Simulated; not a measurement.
System: 1 ML Cr on Nb(001), 2 substrate layers.

The cell holds 6 atoms: 4 Nb and 2 Cr. Its edges and angles: a = 3.328 Å, b = 6.656 Å, c = 17.030 Å, α = 90.0°, β = 90.0°, γ = 90.0°. pseudomorphic film on a typed substrate lattice, hard-sphere layer spacings, unrelaxed, 14 A of vacuum. Vacuum lies along c.

```
Nb Cr
1.0
     3.32790    0.00000    0.00000
     0.00000    6.65580    0.00000
     0.00000    0.00000   17.03015
Nb Cr
4 2
Direct
  0.00000 0.00000 0.41104
  0.00000 0.50000 0.41104
  0.50000 0.25000 0.50874
  0.50000 0.75000 0.50874
  0.00000 0.00000 0.58896
  0.00000 0.50000 0.58896
```

Level of theory: LDA; plane-wave spin-polarised DFT, collinear, PAW, self-consistent single point; PAW set soft_1. Run with cutoff 420 eV, 10×5×1 k-mesh, Fermi-Dirac occupations, smearing width 0.1 eV, search for lower states off, initial order antiferro q=(0,1/2,0) +-, supercell matrix ([1, 0, 0], [0, 2, 0], [0, 0, 1]), start orbitals atoms, PAW set soft 1, starting moments 0 0 0 0 2.5 -2.5 μB. Functional: LDA. The program's own search for lower states was off in the run that this rests on.

Question: What does the calculation give for the site moment?

Opposed moments of equal size cancel, so the cell has no net moment. Symmetry leaves 3 kinds of site among the 6 atoms, and equivalent atoms carry values of equal size. Of the site moment by atom, the largest in size is 2.55 μB, on Cr5.

Site moment by atom:

```csv
atom,site moment (μB)
Nb1,-0.26
Nb2,0.26
Nb3,0.00
Nb4,0.00
Cr5,2.55
Cr6,-2.55
```

[Logs and program files are shortened in this print: banners, set-up blocks, solver, clock and traceback lines can be left out without a mark of their own.]

Cost of the run (SCF, LDA, spin-polarised, Nb2Cr, 6 atoms, k-mesh 10×5×1, cutoff 420 eV): 38 s of wall time on 4 threads of Arm Neoverse V2, shared host.

[Logs are printed without paths, hosts, clocks, repeated set-up lines and the standing remarks that a program may print on its own settings, such as how far it seeks lower states.]

[Hosts, paths, dates, database ids (printed as entryN), source tags and the programs' standing remarks are cut or masked in the printed files.]

[Where a cell is said to come from a database of computed structures, the database is the Materials Project.]
